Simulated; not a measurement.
Entries from a set of simulations; values are calculated unless marked as measured.

**The perfect Ta wire along [110], 9 atoms a period**

The cell holds 9 atoms: 9 Ta. Cell: a = 10.120 Å, b = 11.495 Å, c = 4.626 Å, α = 90.0°, β = 90.0°, γ = 90.0°. Vacuum lies along a and b. The structure's axis is c.

```xyz
9
Lattice="10.1200 0.0000 0.0000 0.0000 11.4950 0.0000 0.0000 0.0000 4.6259" Properties=species:S:1:pos:R:3
Ta    3.7162    3.4458    0.0000
Ta    5.0600    5.7476    0.0000
Ta    6.4038    3.4458    0.0000
Ta    3.5491    5.7476    2.3130
Ta    5.0600    3.5354    2.3130
Ta    5.0600    7.9598    2.3130
Ta    6.5709    5.7476    2.3130
Ta    3.7162    8.0494    0.0000
Ta    6.4038    8.0494    0.0000
```

| Item | Value |
| --- | --- |
| method | DFT PBE, plane waves, PAW; relaxation of a wire's period; PAW set soft_1 (and 1 further level or step) |
| program | unnamed code |
| settings of one run | cutoff 420 eV, 1×1×18 k-mesh, Fermi-Dirac occupations, smearing width 0.05 eV, PAW set soft 1 |
| cost | 2 runs, 2.1 min in all on 4 threads of Arm Neoverse V1, shared host (the runs of this entry) |
| notes | Values taken over the cell’s volume include its vacuum. Spin-orbit coupling is left out. Spin-orbit coupling is left out, which matters for the bands of heavy atoms. |
| cell length, PBE | 4.626 Å |
| ballistic conductance by band crossings, a lower bound, PBE | 5 G₀ |

Under PBE the cell's length is 4.63 Å, and the bands cross the Fermi level 5 times between Γ and Z, which gives a perfect wire at least 5 G₀ (opposite crossings within one step of the path cancel in such a count). No spin was allowed, though thin wires with open d shells can turn magnetic.

[Logs are printed without paths, hosts, clocks, repeated set-up lines and the standing remarks that a program may print on its own settings, such as how far it seeks lower states.]

[Hosts, paths, dates, database ids (printed as entryN), source tags and the programs' standing remarks are cut or masked in the printed files.]
